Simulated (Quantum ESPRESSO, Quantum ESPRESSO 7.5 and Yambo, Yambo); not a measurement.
# Ti2CO2 (MXene monolayer): one start, several treatments of the self-energy

Aim: compare treatments of exchange, screening and correlation for the gap of Ti2CO2 (MXene monolayer).

Method: PBE and many-body steps on it, plane waves, in Quantum ESPRESSO 7.5 and Yambo 5.3.0.

### 1. The starting structure

The cell holds 5 atoms: 1 C, 2 Ti and 2 O. Cell: a = 3.029 Å, b = 3.029 Å, c = 18.000 Å, α = 90.0°, β = 90.0°, γ = 120.0°. Vacuum lies along c.

Structure file:

```cif
data_structure
_symmetry_space_group_name_H-M 'P 1'
_symmetry_Int_Tables_number 1
_cell_length_a 3.0291
_cell_length_b 3.0291
_cell_length_c 18.0000
_cell_angle_alpha 90.000
_cell_angle_beta 90.000
_cell_angle_gamma 120.000
_cell_volume 143.03
loop_
_atom_site_label
_atom_site_type_symbol
_atom_site_fract_x
_atom_site_fract_y
_atom_site_fract_z
_atom_site_occupancy
C1 C 0.00000 0.00000 0.50000 1
Ti2 Ti 0.33333 0.66667 0.57260 1
Ti3 Ti 0.66667 0.33333 0.42740 1
O4 O 0.66667 0.33333 0.62280 1
O5 O 0.33333 0.66667 0.37720 1
```

The structure was relaxed with PBE. The runs that relaxed it are not among those shown.

### 2. Empty states on the mesh, 6×6×1 mesh, 210 bands

This step: Quantum ESPRESSO 7.5; DFT, PBE, plane waves, norm-conserving pseudopotentials.

The sums over transitions need many empty states on a uniform mesh; this step solves for them.

Contents of pw.in:

```
&control
  calculation = 'nscf'
  prefix = 'x'
  outdir = 'o'
  pseudo_dir = 'pseudo'
/
&system
  ibrav = 0
  nat = 5
  ntyp = 3
  ecutwfc = 76.0
  nbnd = 210
  force_symmorphic = .true.
/
&electrons
  conv_thr = 1e-9
  electron_maxstep = 80
  diago_full_acc = .true.
  diago_thr_init = 5e-6
/
ATOMIC_SPECIES
  C 12.011 C.upf
  Ti 47.867 Ti.upf
  O 15.999 O.upf
CELL_PARAMETERS angstrom
  3.0291313401 -0.0000000000 0.0000000000
  -1.5145656700 2.6233046919 0.0000000000
  0.0000000000 0.0000000000 18.0000000000
ATOMIC_POSITIONS crystal
  C 0.0000000000 0.0000000000 0.5000000000
  Ti 0.3333333333 0.6666666667 0.5725987754
  Ti 0.6666666667 0.3333333333 0.4274012246
  O 0.6666666667 0.3333333333 0.6228030389
  O 0.3333333333 0.6666666667 0.3771969611
K_POINTS automatic
  6 6 1 0 0 0
```

Launch:

```console
$ OMP_NUM_THREADS=1 mpirun -n 4 pw.x -nk 4 -in pw.in > pw.out
```

The program printed:

```text
Program PWSCF v.7.5 starts

     This program is part of the open-source Quantum ESPRESSO suite
     for quantum simulation of materials; please cite
         "P. Giannozzi et al., J. Phys.:Condens. Matter 21 395502 (2009);
         "P. Giannozzi et al., J. Phys.:Condens. Matter 29 465901 (2017);
         "P. Giannozzi et al., J. Chem. Phys. 152 154105 (2020);
     in publications or presentations arising from this work. More details at

     Atomic positions and unit cell read from directory:
     o/x.save/

     Message from routine setup:
[...]
k = 0.0000 0.3849 0.0000 ( 10776 PWs)   bands (ev):

[...]
28.9459  29.3169  30.4296  30.6263  31.0888  31.6905  31.8029  32.1788
     [... 15 further rows ...]
    67.1157  67.4274  67.6699  67.6915  68.1011  68.1150  68.4023  68.4930
    68.7929  69.0088

          k = 0.0000-0.5774 0.0000 ( 10810 PWs)   bands (ev):

     [... further k-points ...]

     highest occupied, lowest unoccupied level (ev):     0.7887    1.1335

     XML data file, pseudopotentials, collected wavefunctions

=------------------------------------------------------------------------------=
   JOB DONE.
=------------------------------------------------------------------------------=
```

Wall time 49 s (4 MPI ranks of Arm Neoverse V1, shared host); peak memory 1 GiB; 3.3 min of CPU time.

This step gave:

- gap: 0.3448 eV
- k of the valence top: 0, 0, 0
- k of the conduction bottom: 0, -0.5, 0
- least direct gap: 0.6500 eV
- k points computed: 7
- lowest point of the top converged band, above the valence top: 64.9001 eV

On this mesh the gap is 0.345 eV.

The density comes from a self-consistent run that is not shown.

### 3. Conversion and set-up

This step: Yambo 5.3.0; conversion and set-up on PBE, plane waves, norm-conserving pseudopotentials.

The states are converted to the many-body program's format and the q mesh is built.

Launch:

```console
$ (cd o/x.save; p2y > p2y.log; mv SAVE ../..); yambo > setup.log
```

The program printed:

```text
 Yambo, version 5.3.0

 [02] CORE Variables Setup
 =========================

  [02.01] Unit cells
  ==================

  Cell kind             :  HCP
  Atoms in the cell     :  C  Ti  O
  number of C  atoms    :  1
  number of Ti atoms    :  2
  number of O  atoms    :  2

  List of atomic masses
  Mass of C     :  12.01100
  Mass of Ti    :  47.86700
  Mass of O     :  15.99900

  List of atomic coordinates    : [cc]
  C1       :   0.00000   0.00000  17.00754  order 1
  Ti1       : -0.22322E-09   3.3049       19.477      order 2
[...]
BZ  Q-points                                      :   36

 K/Q-points units:
 rlu = crystal or reduced units; cc = cartesian coordinates; iku = interal k-units

 Q [1]          [rlu]:  0.000000  0.000000  0.000000
 Q [2]          [rlu]:  0.24094E-17  0.16667       0.0000
 Q [3]          [rlu]:  0.48188E-17  0.33333       0.0000
 Q [4]          [rlu]: -0.72281E-17 -0.50000       0.0000
 Q [5]          [rlu]:  0.166667  0.166667  0.000000
 Q [6]          [rlu]:  0.166667  0.333333  0.000000
 Q [7]          [rlu]:  0.333333  0.333333  0.000000

  [03.01] X indexes
  =================

   [03.01.01] Sigma indexes
   ========================

 [06] Game Over & Game summary
```

### 4. G0W0, Godby-Needs plasmon pole

Now the one-shot GW correction: screening in the RPA, then the self-energy of the levels asked for.

This step: G0W0 on PBE, plane waves, norm-conserving pseudopotentials.

Contents of gw2.in:

```
HF_and_locXC
gw0
dyson
ppa
em1d
rim_cut
rim_w
RandQpts= 3000000
RandGvec= 100 RL
CUTGeo= "slab z"
RandGvecW= 9 RL
EXXRLvcs= 76 Ry
VXCRLvcs= 304 Ry
Chimod= "HARTREE"
% BndsRnXp
 1 | 108 |
%
NGsBlkXp= 9.5 Ry
% LongDrXp
 1 | 1 | 0 |
%
% GbndRnge
 1 | 108 |
%
DysSolver= "n"
ExtendOut
PPAPntXp= 27.21138 eV
% QPkrange
 1 | 1 | 19 | 22 |
 4 | 4 | 19 | 22 |
%
```

Launch:

```console
$ OMP_NUM_THREADS=1 mpirun -n 4 yambo -F gw2.in -J gw2 -C gw2 > gw2.log
```

The program printed:

```text
 Yambo, version 5.3.0

 [02] CORE Variables Setup
 =========================

  [... cell, symmetries and grids as in the set-up ...]

  [02.05] Energies & Occupations
  ==============================

  [X] === General ===
  [X] Electronic Temperature                        :  0.000000  0.000000 [eV K]
  [X] Bosonic    Temperature                        :  0.000000  0.000000 [eV K]
  [X] Finite Temperature mode                       : no
  [X] El. density                                   :  0.27965E+24 [cm-3]
  [X] Fermi Level                                   :  0.788701 [eV]

  [X] === Gaps and Widths ===
  [X] Conduction Band Min                           :  0.344791 [eV]
  [X] Valence Band Max                              :  0.000000 [eV]
  [X] Filled Bands                                  :  20
  [X] Empty Bands                                   :   21  210
  [X] Direct Gap                                    :  0.649980 [eV]
  [X] Direct Gap localized at k                     :  1
  [X] Indirect Gap                                  :  0.344791 [eV]
  [X] Indirect Gap between kpts                     :   1   4
  [X] Last valence band width                       :  2.814655 [eV]
  [X] 1st conduction band width                     :  0.804903 [eV]

 [03] Transferred momenta grid and indexing
 ==========================================

 IBZ Q-points                                      :   7
 BZ  Q-points                                      :   36

 K/Q-points units:
 rlu = crystal or reduced units; cc = cartesian coordinates; iku = interal k-units

 Q [1]          [rlu]:  0.000000  0.000000  0.000000
 Q [2]          [rlu]:  0.24094E-17  0.16667       0.0000
 Q [3]          [rlu]:  0.48188E-17  0.33333       0.0000
 Q [4]          [rlu]: -0.72281E-17 -0.50000       0.0000
 Q [5]          [rlu]:  0.166667  0.166667  0.000000
 Q [6]          [rlu]:  0.166667  0.333333  0.000000
 Q [7]          [rlu]:  0.333333  0.333333  0.000000

 [04] Coloumb potential Random Integration (RIM)
 ===============================================

 Performing RIM of v_slab

  [04.01] RIM initialization
  ==========================

  * Diagonal components only detected *

  8 x (sBL volume)        :  0.057107 [a.u.]
  sBZ random points       :  3000000
  Points outside the sBZ  :  24000829
  RL volume               :  0.256983 [a.u.]
  Integrated volume       :  0.256974 [a.u.]

  [04.02] RIM integrals
  =====================

  Gamma point sphere radius             :  0.049601 [a.u.]
  Points outside the sphere             :  2398884
  [Int_sBZ(q=0) 1/q^2]*(Vol_sBZ)^(-1/3) =:  7.639465
                                 should be <:  7.795600

  Summary of Coulomb integrals for non-metallic bands |Q|[au] RIM/Bare

  Q [1] 0.100000E-4 0.979971 * Q [2] 0.211242 1.100309
  Q [5] 0.365883 1.045735 * Q [3] 0.422485 1.035030
  Q [6] 0.558895 1.020295 * Q [4] 0.633727 1.015708
  Q [7] 0.731765 1.011777
  Non-periodic chartesian directions : none
  Optical renormalization            :  34.01507 [au]
  Polarizability dimension           : length

 [05] Coloumb potential CutOffslab
 =================================

 Cut directionsZ
 Slab Cutoff:Z
 Symmetry test passed : yes

 [06] Dipoles
 ============

  [06.01] Setup: observables and procedures
  =========================================

  [WARNING] [x,Vnl] slows the Dipoles computation. To neglect it rename the ns.kb_pp file

 [07] Dynamic Dielectric Matrix (PPA)
 ====================================

 [WR./gw2//ndb.pp]---------------------------------------------------------------
  Brillouin Zone Q/K grids (IBZ/BZ)                :    7   36    7   36
  RL vectors                                       :  13559 [WF]
  Coulomb cutoff potential                         : slab z
  Electronic Temperature                           :  0.000000 [K]
  Bosonic    Temperature                           :  0.000000 [K]
  PPA    diel. fun.  energies                      : Perdew, Burke & Ernzerhof(X)+Perdew, Burke & Ernzerhof(C)
[...]
RL vectors in the sum                            :  13559
  [r,Vnl] included                                 : yes
  Field direction                                  :  0.707107E-5  0.707107E-5   0.00000
  BZ energy Double Grid                            : no
  BZ energy DbGd points                            : 0
  BZ Q point size factor                           : -1.000000
  X Optical Averaged directions                    : none

 [08] Local Exchange-Correlation + Non-Local Fock
 ================================================

 [VXC] Plane waves :   86337
 [EXS] Plane waves :  10745

 QP @ state[ 1 ] K range:  1  1
 QP @ state[ 1 ] b range:  19  22
 QP @ state[ 2 ] K range:   4   4
 QP @ state[ 2 ] b range:  19  22

 [xc] Functional : Perdew, Burke & Ernzerhof(X)+Perdew, Burke & Ernzerhof(C)
 [xc] LIBXC used to calculate xc functional
  PP Number of Atomic Species                      :  3
  NLCC RL compoments                               :   86337
  PP Number of Atomic Species                      :  3
  NLCC RL compoments                               :   86337

 [xc] E_xc :  -23.30738 [Ha]
      E_xc :  -46.61476 [Ry]

  Local XC kind (lXC) : Perdew, Burke & Ernzerhof(X)+Perdew, Burke & Ernzerhof(C)
  Non-Local XC kind (nlXC) : Hartree-Fock

  Corrections @ K [1] :  [eV]
 <19|nlXC|19> = -18.55552 -0.98480E-18 <19|lXC|19> = -17.48486 -0.94408E-16
 <20|nlXC|20> = -18.55552 -0.88998E-17 <20|lXC|20> = -17.48486  0.37763E-15
 <21|nlXC|21> = -12.65436  0.10735E-17 <21|lXC|21> = -19.72584  0.75527E-15
 <22|nlXC|22> = -12.65439  0.48751E-17 <22|lXC|22> = -19.72584  0.37763E-15

  Corrections @ K [4] :  [eV]
 <19|nlXC|19> = -19.73204 -0.40741E-17 <19|lXC|19> = -16.90707 -0.84083E-16
 <20|nlXC|20> = -18.51106  0.25058E-17 <20|lXC|20> = -16.60087  0.14161E-15
 <21|nlXC|21> = -13.13932 -0.12436E-17 <21|lXC|21> = -18.76925 -0.18882E-15
 <22|nlXC|22> = -12.21164  0.76559E-18 <22|lXC|22> = -20.23535  0.000000

 [09] Dyson equation: Newton solver
 ==================================

  [09.01] RIM-W interpolation
  ===========================

  [WARNING] RIM-W works only for 2D semiconductors with slab cutoff
  Found compatible q grid: 2D
  q_min[ 1 ]:  0.16667      0.38375E-11   0.0000     [rlu]
   0.166667  0.083333  0.000000 [iku]
  q_min[ 2 ]:  0.73362E-11  0.16667       0.0000     [rlu]
   0.73362E-11  0.16667       0.0000     [iku]
  G-vectors :   9
  G-vectors loaded:   65
  Number of interpolated frequencies:  2

  Evaluating coefficients q = 0
  Evaluating coefficients q = 0

  [09.02] RIM-W integrals
  =======================

  8 x (sBL volume)        :  0.057107 [a.u.]
  sBZ random points       :  3000000
  Points outside the sBZ  :  24000829
  RL volume               :  0.256983 [a.u.]
  Integrated volume       :  0.256974 [a.u.]

  [09.03] RIM integrals
  =====================

  Comparison between head Wc = W - v averages: < Wc > [au] RIM-W/RIM

   < -Wc [Q = 1] > 0.568826E-1 0.246939E-3 * < -Wc [Q = 2] > 0.004545 0.004318
   < -Wc [Q = 3] > 0.745537E-3 0.729630E-3 * < -Wc [Q = 4] > 0.253113E-3 0.250686E-3
   < -Wc [Q = 5] > 0.001091 0.001061 * < -Wc [Q = 6] > 0.355193E-3 0.351159E-3
   < -Wc [Q = 7] > 0.169244E-3 0.168094E-3

  Comparison between head Wc = W - v averages: < Wc > [au] RIM-W/RIM

   < -Wc [G = 1,G`=0] > 0.568826E-1 0.246939E-3 * < -Wc [G = 2,G`=0] >-0.003511 0.000000
   < -Wc [G = 3,G`=0] >-0.003511 0.000000 * < -Wc [G = 4,G`=0] > 0.125886E-3  0.00000
   < -Wc [G = 5,G`=0] > 0.125866E-3  0.00000 * < -Wc [G = 6,G`=0] > 0.172880E-3  0.00000
   < -Wc [G = 7,G`=0] > 0.172890E-3  0.00000 * < -Wc [G = 8,G`=0] >-0.567497E-4  0.00000
   < -Wc [G = 9,G`=0] >-0.567474E-4  0.00000

 [10] G0W0 (W PPA)
 =================

 [  GW  ] Bands range     :    1  108
 [GW/PPA] G damping       :  0.100000 [eV]

 QP @ state[ 1 ] K range:  1  1
 QP @ state[ 1 ] b range:  19  22
 QP @ state[ 2 ] K range:   4   4
 QP @ state[ 2 ] b range:  19  22

  Sc/G bands                                       :    1  108
  Sc/G damping                                     :  0.100000 ev
  Sc bands terminator                              : no
  Sx RL components                                 :  10745

  QP @ state[ 1 ] K range                          :  1  1
  QP @ state[ 1 ] b range                          :  19  22
  QP @ state[ 2 ] K range                          :   4   4
  QP @ state[ 2 ] b range                          :  19  22
  GF energies kind                                 : Perdew, Burke & Ernzerhof(X)+Perdew, Burke & Ernzerhof(C)
  GF WF`s kind                                     : Perdew, Burke & Ernzerhof(X)+Perdew, Burke & Ernzerhof(C)
  Xs energies kind                                 : Perdew, Burke & Ernzerhof(X)+Perdew, Burke & Ernzerhof(C)
  Xs WF`s kind                                     : Perdew, Burke & Ernzerhof(X)+Perdew, Burke & Ernzerhof(C)

 [14] Game Over & Game summary
```

This step gave:

* G0W0 gap on the points computed: 0.9591 eV
* starting gap on the mesh: 0.3448 eV
* k of the valence top: 0, 0, 0
* k of the conduction bottom: 0, -0.5, 0
* least direct G0W0 gap on the computed points: 1.439 eV
* Z at the valence top: 0.6592
* Z at the conduction bottom: 0.6466

The gap on the mesh goes from 0.34 eV to 0.96 eV, a correction of +0.61 eV.

(Continued in part 2 of 2.)

[Paths, hosts, dates, memory and timing lines, banners, echoed tables and standing remarks are left out of the program output.]

[Logs are printed without paths, hosts, clocks, repeated set-up lines and the standing remarks that a program may print on its own settings, such as how far it seeks lower states.]

[Runs of the session that timed out or met a known fault of the program may be left out.]

[Hosts, paths, dates, database ids (printed as entryN), source tags and the programs' standing remarks are cut or masked in the printed files.]
